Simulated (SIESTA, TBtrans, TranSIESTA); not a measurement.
**Green-function transport: Al(111) with the stacking steps - + -**

A study of how the conductance of Al(111) with the stacking steps - + - changes with the level of theory. The current runs along the third cell vector; the first and last atoms are layers of the leads.

Calculated with SIESTA 5.4.2, TranSIESTA 5.4.2 and TBtrans 5.4.2; PBE, numerical atomic orbitals (DZP), PseudoDojo norm-conserving files converted to PSML; other levels are named step by step, in the first sound run; inputs show where later runs differ.

### 1. Set-up

The cell holds 16 atoms: 16 Al. Its edges and angles: a = 2.857 Å, b = 2.857 Å, c = 37.320 Å, α = 90.0°, β = 90.0°, γ = 60.0°. Regions: left electrode layer, 3 atoms (3 Al); scattering region, 10 atoms (10 Al); right electrode layer, 3 atoms (3 Al). The structure's axis is c.

Structure file:

```
Al
1.0
     2.85671    0.00000    0.00000
     1.42836    2.47398    0.00000
     0.00000    0.00000   37.31992
Al
16
Cartesian
  0.0000 0.0000 1.1662
  1.4284 0.8247 3.4987
  2.8567 1.6493 5.8312
  0.0000 0.0000 8.1637
  1.4284 0.8247 10.4962
  2.8567 1.6493 12.8287
  1.4284 0.8247 15.1612
  2.8567 1.6493 17.4937
  1.4284 0.8247 19.8262
  2.8567 1.6493 22.1587
  0.0000 0.0000 24.4912
  1.4284 0.8247 26.8237
  2.8567 1.6493 29.1562
  0.0000 0.0000 31.4887
  1.4284 0.8247 33.8212
  2.8567 1.6493 36.1537
```

### 2. One principal layer of the lead

The half-infinite leads enter through self-energies, which come from the Hamiltonian of one bulk principal layer. This run also gives the lead's Fermi level, to which the junction is matched.

ELEC.fdf

```
SystemLabel ELEC
NumberOfAtoms 3
NumberOfSpecies 1
%block ChemicalSpeciesLabel
  1 13 Al
%endblock ChemicalSpeciesLabel
LatticeConstant 1.0 Ang
%block LatticeVectors
  2.856711 0.000000 0.000000
  1.428356 2.473985 0.000000
  0.000000 0.000000 6.997485
%endblock LatticeVectors
AtomicCoordinatesFormat Ang
%block AtomicCoordinatesAndAtomicSpecies
  0.000000 0.000000 1.166248 1
  1.428356 0.824662 3.498743 1
  2.856711 1.649323 5.831238 1
%endblock AtomicCoordinatesAndAtomicSpecies
XC.Functional GGA
XC.Authors PBE
PAO.BasisSize DZP
PAO.EnergyShift 0.01 Ry
PAO.SplitNorm 0.15
Mesh.Cutoff 250 Ry
ElectronicTemperature 300 K
Spin non-polarized
MaxSCFIterations 200
SCF.MustConverge true
SCF.DM.Tolerance 0.0001
SCF.H.Tolerance 0.001 eV
SCF.Mixer.Method Pulay
SCF.Mixer.Weight 0.05
SCF.Mixer.History 10
WriteMullikenPop 1
%block kgrid.MonkhorstPack
  10 0 0 0.0
  0 10 0 0.0
  0 0 14 0.0
%endblock kgrid.MonkhorstPack
Diag.ParallelOverK true
TS.HS.Save true
TS.DE.Save true
```

The run is started by

```
$ OMP_NUM_THREADS=1 mpirun -n 4 siesta ELEC.fdf > dzp.lead.out
```

What it wrote:

```text
[set-up: chosen lines alone; mixer, timer, moment and ruler lines and repeats of a warning are left out throughout]
                           *  WELCOME TO SIESTA  *
reinit: Reading from file ELEC.fdf
reinit: System Label: ELEC
%block PAO.Basis                 # Define Basis set
# WARNING: This information might be incomplete!
Al                    2                    # Species label, number of l-shells
 n=3   0   2                         # n, l, Nzeta
   6.130      4.449
   1.000      1.000
 n=3   1   2 P   1                   # n, l, Nzeta, Polarization, NzetaPol
   7.969      5.883
   1.000      1.000
%endblock PAO.Basis
siesta: System type = bulk
initatomlists: Number of atoms, orbitals, and projectors:      3    39    54
redata: Spin configuration                          = none
redata: Mesh Cutoff                                 =   250.0000 Ry
redata: Max. number of SCF Iter                     =      200
Total number of electrons:     9.000000
siesta: k-grid: Number of k-points = 760
Attempting to read DM from file... Failed...
InitMesh: MESH = 24 x 24 x 72 = 41472
InitMesh: Mesh cutoff (required, used) =   250.000   260.094 Ry
[...]
iscf     Eharris(eV)        E_KS(eV)     FreeEng(eV)     dDmax    Ef(eV) dHmax(eV)
   scf:    1     -180.318969     -188.918706     -188.922115  1.649283 -4.521810  0.068800
   scf:    2     -188.919394     -188.919050     -188.922473  0.001821 -4.523601  0.065170
   scf:    3     -188.924782     -188.921995     -188.925636  0.031038 -4.556494  0.000703
   scf:    4     -188.922000     -188.921998     -188.925637  0.000237 -4.556341  0.000386
   scf:    5     -188.921997     -188.921998     -188.925637  0.000096 -4.556572  0.000046
SCF Convergence by DM+H criterion
max |DM_out - DM_in|         :     0.0000958311
max |H_out - H_in|      (eV) :     0.0000460933
SCF cycle converged after 5 iterations
[...]
siesta: E_KS(eV) =             -188.9220
[...]
Max    0.000001    constrained
[...]
siesta: Final energy (eV):
siesta:  Band Struct. =     -82.033677
siesta:       Kinetic =      69.323179
siesta:       Hartree =       0.282152
siesta:         Edftu =       0.000000
siesta:       Eso     =       0.000000
siesta:    Ext. field =       0.000000
siesta:         Exch. =     -75.419854
siesta:         Corr. =     -12.986042
siesta:     Bulk bias =       0.000000
siesta:   Exch.-corr. =     -88.405896
siesta:  Ion-electron =     -63.379743
siesta:       Ion-ion =    -106.741689
siesta:       Ekinion =       0.000000
siesta: D3 dispersion =       0.000000
siesta:         Total =    -188.921998
siesta:         Fermi =      -4.556572
[...]
WARNING: BASIS_ENTHALPY and BASIS_HARRIS_ENTHALPY files are deprecated. They will be removed in future releases.
[...]
Mulliken Atomic Populations:
Atom #   charge [q] valence [e]  Species
     1     0.000000    3.000000  Al
     2    -0.000000    3.000000  Al
     3    -0.000000    3.000000  Al
--------------------
 Total    -0.000000
[...]
Job completed
Job completed
```

It took 16 s on 4 MPI ranks of Arm Neoverse N1, shared host; peak memory 0.68 GiB.

Numbers from this step:

| Property | Result |
| --- | --- |
| free energy | -188.9256 eV |
| Fermi energy | -4.557 eV |
| orbitals | 39 |
| largest coupling past the next principal layer | 1.08e-7 eV |

SIESTA lists orbital radii in bohr. The longest on the lead's atoms, 7.97 bohr, is 4.22 Å, so two such orbitals overlap up to 8.43 Å; the nearest atoms of layers two apart are 9.47 Å apart. The projectors of the pseudopotentials let the Hamiltonian reach a little farther than the overlap.

The open system couples each principal layer to its neighbours alone. The stored Hamiltonian's elements past the next layer are 1.1e-7 eV at most, small enough to leave out.

### 3. The junction at zero bias, case PBE, DZP

This step: PBE, numerical atomic orbitals (DZP), PseudoDojo norm-conserving files converted to PSML; open system by non-equilibrium Green functions (TranSIESTA 5.4.2).

The scattering region is made self-consistent with the leads attached; the density comes from a contour in the complex plane, and the charge is free to flow in or out.

DEV.fdf

```
SystemLabel DEV
NumberOfAtoms 16
NumberOfSpecies 1
%block ChemicalSpeciesLabel
  1 13 Al
%endblock ChemicalSpeciesLabel
LatticeConstant 1.0 Ang
%block LatticeVectors
  2.856711 0.000000 0.000000
  1.428356 2.473985 0.000000
  0.000000 0.000000 37.319921
%endblock LatticeVectors
AtomicCoordinatesFormat Ang
%block AtomicCoordinatesAndAtomicSpecies
  0.000000 0.000000 1.166248 1
  1.428356 0.824662 3.498743 1
  2.856711 1.649323 5.831238 1
  0.000000 0.000000 8.163733 1
  1.428356 0.824662 10.496228 1
  2.856711 1.649323 12.828723 1
  1.428356 0.824662 15.161218 1
  2.856711 1.649323 17.493713 1
  1.428356 0.824662 19.826208 1
  2.856711 1.649323 22.158703 1
  0.000000 0.000000 24.491198 1
  1.428356 0.824662 26.823694 1
  2.856711 1.649323 29.156189 1
  0.000000 0.000000 31.488684 1
  1.428356 0.824662 33.821179 1
  2.856711 1.649323 36.153674 1
%endblock AtomicCoordinatesAndAtomicSpecies
XC.Functional GGA
XC.Authors PBE
PAO.BasisSize DZP
PAO.EnergyShift 0.01 Ry
PAO.SplitNorm 0.15
Mesh.Cutoff 250 Ry
ElectronicTemperature 300 K
Spin non-polarized
MaxSCFIterations 200
SCF.MustConverge true
SCF.DM.Tolerance 0.002
SCF.H.Tolerance 0.03 eV
TS.SCF.DM.Tolerance 0.0001
TS.SCF.H.Tolerance 2.205e-04 Ry
SCF.Mixer.Method Pulay
SCF.Mixer.Weight 0.05
SCF.Mixer.History 10
WriteMullikenPop 1
%block kgrid.MonkhorstPack
  10 0 0 0.0
  0 10 0 0.0
  0 0 2 0.0
%endblock kgrid.MonkhorstPack
%block TS.Elecs
  Left
  Right
%endblock TS.Elecs
%block TS.Elec.Left
  HS ELEC.TSHS
  DM-init bulk
  chemical-potential Left
  semi-inf-direction -A3
  electrode-position 1
  bulk true
  Eta 0.0001 eV
  Out-of-core true
  tbt.Out-of-core false
%endblock TS.Elec.Left
%block TS.Elec.Right
  HS ELEC.TSHS
  DM-init bulk
  chemical-potential Right
  semi-inf-direction +A3
  electrode-position end -1
  bulk true
  Eta 0.0001 eV
  Out-of-core true
  tbt.Out-of-core false
%endblock TS.Elec.Right
%block TS.ChemPots
  Left
  Right
%endblock TS.ChemPots
%block TS.ChemPot.Left
  mu V/2
  contour.eq
    begin
      C-Left
      T-Left
    end
%endblock TS.ChemPot.Left
%block TS.Contour.C-Left
  part circle
  from -30.0 eV + V/2 to -10 kT + V/2
  points 25
  method g-legendre
%endblock TS.Contour.C-Left
%block TS.Contour.T-Left
  part tail
  from prev to inf
  points 10
  method g-fermi
%endblock TS.Contour.T-Left
%block TS.ChemPot.Right
  mu -V/2
  contour.eq
    begin
      C-Right
      T-Right
    end
%endblock TS.ChemPot.Right
%block TS.Contour.C-Right
  part circle
  from -30.0 eV - V/2 to -10 kT - V/2
  points 25
  method g-legendre
%endblock TS.Contour.C-Right
%block TS.Contour.T-Right
  part tail
  from prev to inf
  points 10
  method g-fermi
%endblock TS.Contour.T-Right
TS.Elecs.Neglect.Principal true
TS.Contours.Eq.Pole 2.5 eV
%block TS.Contours.nEq
  neq
%endblock TS.Contours.nEq
%block TS.Contour.nEq.neq
  part line
  from -|V|/2 - 5 kT to |V|/2 + 5 kT
  delta 0.02 eV
  method mid-rule
%endblock TS.Contour.nEq.neq
Diag.ParallelOverK true
SaveElectrostaticPotential true
DM.UseSaveDM true
SolutionMethod transiesta
TS.Voltage 0 eV
TS.SCF.dQ.Converge false
TS.Contours.nEq.Eta 0.005 eV
```

The run is started by

```
$ OMP_NUM_THREADS=1 mpirun -n 4 siesta DEV.fdf > dzp.scf0.out
```

What it wrote:

```text
[set-up: chosen lines alone; mixer, timer, moment and ruler lines and repeats of a warning are left out throughout]
                           *  WELCOME TO SIESTA  *
reinit: Reading from file DEV.fdf
reinit: System Label: DEV
# WARNING: This information might be incomplete!
siesta: System type = bulk
initatomlists: Number of atoms, orbitals, and projectors:     16   208   288
redata: Spin configuration                          = none
redata: Mesh Cutoff                                 =   250.0000 Ry
redata: Max. number of SCF Iter                     =      200
Total number of electrons:    48.000000
siesta: k-grid: Number of k-points = 116
Electrode: Left has very few k-points in the semi-infinite direction, at least 20 is recommended.
ts: Voltage                                         =    0.0000 Volts
ts: Electronic temperature                          =  300.000000 K
ts: Solution method                                 =    BTD
ts:           >> Electrodes <<
ts: >> Left
ts:   Semi-infinite direction for electrode         = negative wrt. E3
ts:   Chemical shift                                =    0.000000 eV
ts:   Electronic temperature                        =  300.000000 K
ts:   Bulk H, S in electrode region                 =    T
ts: >> Right
ts:   Semi-infinite direction for electrode         = positive wrt. E3
ts:   Chemical shift                                =    0.000000 eV
ts:   Electronic temperature                        =  300.000000 K
ts:   Bulk H, S in electrode region                 =    T
ts:            >> Residual contour <<
ts:    Number of poles                              =   16
ts:          >> Equilibrium contour <<
 Left principal cell is extending out with 384 elements:
    Atom 3 connects with atom 1
    Orbital 37 connects with orbital 11
    Hamiltonian value: |H(37,6368)|@R=2 =  0.108E-06 eV
    Overlap          :  S(37,6368)|@R=2 =   0.00
 Right principal cell is extending out with 384 elements:
    Atom 1 connects with atom 3
    Orbital 11 connects with orbital 37
    Hamiltonian value: |H(11,9826)|@R=-2 =  0.108E-06 eV
    Overlap          :  S(11,9826)|@R=-2 =   0.00
Attempting to read DM, EDM from TSDE file... Failed...
Attempting to read DM from file... Failed...
transiesta: Initialization run using siesta
InitMesh: MESH = 24 x 24 x 360 = 207360
InitMesh: Mesh cutoff (required, used) =   250.000   257.173 Ry
[...]
iscf     Eharris(eV)        E_KS(eV)     FreeEng(eV)     dDmax    Ef(eV) dHmax(eV)
   scf:    1     -960.344069    -1007.090579    -1007.107918  1.657438 -4.558113 11.259956
   scf:    2     -935.049545     -985.200624     -985.219828  0.016369 -4.358624 88.811636
   scf:    3    -1010.298153    -1007.352557    -1007.371222  0.015441 -4.550731  6.663311
   scf:    4    -1007.516535    -1007.478351    -1007.496521  0.002001 -4.555004  2.162757
   scf:    5    -1007.464423    -1007.471972    -1007.490200  0.001916 -4.568911  2.759140
   scf:    6    -1007.517265    -1007.496980    -1007.515641  0.021397 -4.771676  1.390822
   scf:    7    -1007.498374    -1007.501020    -1007.519723  0.002949 -4.802559  0.790325
   scf:    8    -1007.494360    -1007.500741    -1007.519569  0.006095 -4.868273  0.938809
   scf:    9    -1007.476390    -1007.497340    -1007.516179  0.001691 -4.849215  1.398288
   scf:   10    -1007.481683    -1007.499670    -1007.518466  0.000556 -4.859959  1.106507
   scf:   11    -1007.501450    -1007.500590    -1007.519388  0.000075 -4.859998  0.977746
   scf:   12    -1007.504492    -1007.502933    -1007.521737  0.000129 -4.857722  0.490096
   scf:   13    -1007.503680    -1007.503696    -1007.522507  0.000140 -4.855389  0.005162
SCF Convergence by DM+H criterion
max |DM_out - DM_in|         :     0.0001395904
max |H_out - H_in|      (eV) :     0.0051619477
SCF cycle converged after 13 iterations
[...]
*  WELCOME TO TRANSIESTA  *
[...]
transiesta: Initializing bulk DM in electrodes.
[...]
transiesta: Charge distribution, target =     48.00000
Total charge                  [Q]  :     48.00084
Device                        [D]  :     29.02937
Left                          [E1] :     8.03303
Left                 / device [C1] :     0.96919
Right                         [E2] :     8.03303
Right                / device [C2] :     0.96925
Other                         [O]  :      0.96697
Excess charge                [dQ]  :  8.39389E-04
ts-q:         D        E1        C1        E2        C2         dQ
ts-q:    28.951     8.033     0.913     8.033     0.884 -0.220E+00
[...]
iscf     Eharris(eV)        E_KS(eV)     FreeEng(eV)     dDmax    Ef(eV) dHmax(eV)
ts-scf:    1    -1194.049335    -1197.019266    -1197.019266  0.036477 -4.855389  6.968910
ts-q:    28.736     8.033     0.372     8.033     1.214 -0.645E+00
ts-scf:    2     -929.145848    -1114.301714    -1114.301714  0.914850 -4.855389102.945075
ts-q:    29.308     8.033     1.207     8.033     1.139  0.688E+00
ts-scf:    3    -1139.189727    -1177.051669    -1177.051669  0.882792 -4.855389 77.137339
ts-q:    29.710     8.033     1.182     8.033     1.193  0.112E+01
ts-scf:    4    -1211.166775    -1196.599330    -1196.599330  0.496095 -4.855389 50.196555
ts-q:    29.098     8.033     0.956     8.033     1.045  0.132E+00
ts-scf:    5    -1190.223580    -1200.687212    -1200.687212  0.333687 -4.855389  8.044478
ts-q:    29.075     8.033     0.980     8.033     1.007  0.948E-01
ts-scf:    6    -1200.663043    -1200.814471    -1200.814471  0.017825 -4.855389  3.747610
ts-q:    29.044     8.033     0.971     8.033     0.982  0.289E-01
ts-scf:    7    -1199.512108    -1200.214700    -1200.214700  0.011425 -4.855389  1.297107
ts-q:    29.035     8.033     0.968     8.033     0.974  0.906E-02
ts-scf:    8    -1199.768473    -1199.998919    -1199.998919  0.004304 -4.855389  0.470520
ts-q:    29.031     8.033     0.968     8.033     0.970  0.106E-02
ts-scf:    9    -1199.824791    -1199.913795    -1199.913795  0.001850 -4.855389  0.091404
ts-q:    29.024     8.033     0.965     8.033     0.964 -0.135E-01
ts-scf:   10    -1199.575179    -1199.746858    -1199.746858  0.002646 -4.855389  0.449712
ts-q:    29.027     8.033     0.966     8.033     0.967 -0.610E-02
ts-scf:   11    -1199.917213    -1199.831626    -1199.831626  0.001411 -4.855389  0.180813
ts-q:    29.034     8.033     0.969     8.033     0.973  0.887E-02
ts-scf:   12    -1200.170920    -1199.999734    -1199.999734  0.002521 -4.855389  0.354571
ts-q:    29.030     8.033     0.967     8.033     0.969 -0.277E-03
ts-scf:   13    -1199.792684    -1199.897928    -1199.897928  0.001480 -4.855389  0.059502
ts-q:    29.029     8.033     0.967     8.033     0.969 -0.116E-02
ts-scf:   14    -1199.878903    -1199.888557    -1199.888557  0.000271 -4.855389  0.008311
ts-q:    29.030     8.033     0.967     8.033     0.969 -0.110E-02
ts-scf:   15    -1199.888769    -1199.888657    -1199.888657  0.000074 -4.855389  0.010960
ts-q:    29.029     8.033     0.967     8.033     0.969 -0.139E-02
ts-scf:   16    -1199.882882    -1199.885809    -1199.885809  0.000111 -4.855389  0.006928
ts-q:    29.029     8.033     0.967     8.033     0.969 -0.130E-02
ts-scf:   17    -1199.887830    -1199.886808    -1199.886808  0.000019 -4.855389  0.005668
ts-q:    29.029     8.033     0.967     8.033     0.969 -0.124E-02
ts-scf:   18    -1199.888170    -1199.887481    -1199.887481  0.000021 -4.855389  0.001344
SCF Convergence by DM+H criterion
max |DM_out - DM_in|         :     0.0000206310
max |H_out - H_in|      (eV) :     0.0013436782
     Q(TS) - Q(dev)          :    -0.0012424170
SCF cycle converged after 18 iterations
[...]
siesta: E_KS(eV) =            -1007.4707
[...]
Max    0.223870    constrained
[...]
Max    0.031765    constrained
[...]
transiesta: Charge distribution, target =     48.00000
Total charge                  [Q]  :     47.99876
Device                        [D]  :     29.02939
Left                          [E1] :     8.03303
Left                 / device [C1] :     0.96737
Right                         [E2] :     8.03303
Right                / device [C2] :     0.96897
Other                         [O]  :      0.96697
Excess charge                [dQ]  : -1.24242E-03
[...]
siesta: Final energy (eV):
siesta:  Band Struct. =    -450.413188
siesta:       Kinetic =     369.693682
siesta:       Hartree =     -11.516626
siesta:         Edftu =       0.000000
siesta:       Eso     =       0.000000
siesta:    Ext. field =       0.000000
siesta:         Exch. =    -402.216567
siesta:         Corr. =     -69.266457
siesta:     Bulk bias =       0.000000
siesta:   Exch.-corr. =    -471.483024
siesta:  Ion-electron =    -324.887937
siesta:       Ion-ion =    -569.276837
siesta:       Ekinion =       0.000000
siesta: D3 dispersion =       0.000000
siesta:         Total =   -1007.470741
ts:         E-dN  =       0.000000
ts:     Band Stru =    -291.549021
ts:       Kinetic =     236.818971
ts:      Ion-elec =    -384.429966
ts:         Total =   -1199.887481
siesta:         Fermi =      -4.855389
siesta: Atomic forces (eV/Ang):
siesta:      1    0.000000    0.000000    0.001941
siesta:      2   -0.000001   -0.000000   -0.003440
siesta:      3    0.000001   -0.000001   -0.223870
siesta:      4    0.000000    0.000001    0.027116
siesta:      5   -0.000001   -0.000000   -0.011329
siesta:      6    0.000002    0.000002   -0.030630
siesta:      7   -0.000002   -0.000002    0.029283
siesta:      8    0.000003    0.000002   -0.029514
siesta:      9   -0.000002   -0.000002    0.030426
siesta:     10    0.000001    0.000001    0.010943
siesta:     11    0.000000   -0.000000   -0.031765
siesta:     12   -0.000001   -0.000001    0.014406
siesta:     13    0.000000    0.000001   -0.004153
siesta:     14    0.000000   -0.000001    0.221608
siesta:     15   -0.000001   -0.000000    0.001003
siesta:     16    0.000000    0.000001   -0.002026
siesta: ----------------------------------------
siesta:    Tot   -0.000000   -0.000000    0.000001
[...]
WARNING: BASIS_ENTHALPY and BASIS_HARRIS_ENTHALPY files are deprecated. They will be removed in future releases.
[...]
Mulliken Atomic Populations:
Atom #   charge [q] valence [e]  Species
     1     0.000004    2.999996  Al
     2     0.000121    2.999879  Al
     3    -0.000325    3.000325  Al
     4     0.009946    2.990054  Al
     5     0.009894    2.990106  Al
     6    -0.014445    3.014445  Al
     7    -0.004649    3.004649  Al
     8    -0.004648    3.004648  Al
     9    -0.014403    3.014403  Al
    10     0.009758    2.990242  Al
    11     0.010739    2.989261  Al
    12    -0.000884    3.000884  Al
    13     0.001135    2.998865  Al
    14    -0.001163    3.001163  Al
    15     0.000161    2.999839  Al
    16     0.000001    2.999999  Al
--------------------
 Total     0.001242
[...]
Job completed
Job completed
```

Wall time 3.9 min (4 MPI ranks); peak memory 1.1 GiB.

Numbers from this step:

| Property | Result |
| --- | --- |
| orbitals | 208 |
| excess charge of the open region | -0.00124 e |

The open region is not held to a fixed charge; it ends 0.0012 electron under neutrality, which is small.

(Part 1 of 3 ends here.)

[Logs are printed without paths, hosts, clocks, repeated set-up lines and the standing remarks that a program may print on its own settings, such as how far it seeks lower states.]

[Hosts, paths, dates, database ids (printed as entryN), source tags and the programs' standing remarks are cut or masked in the printed files.]

[The hand estimate by Mott's formula is printed only where it lies within 25 % of the full integral.]
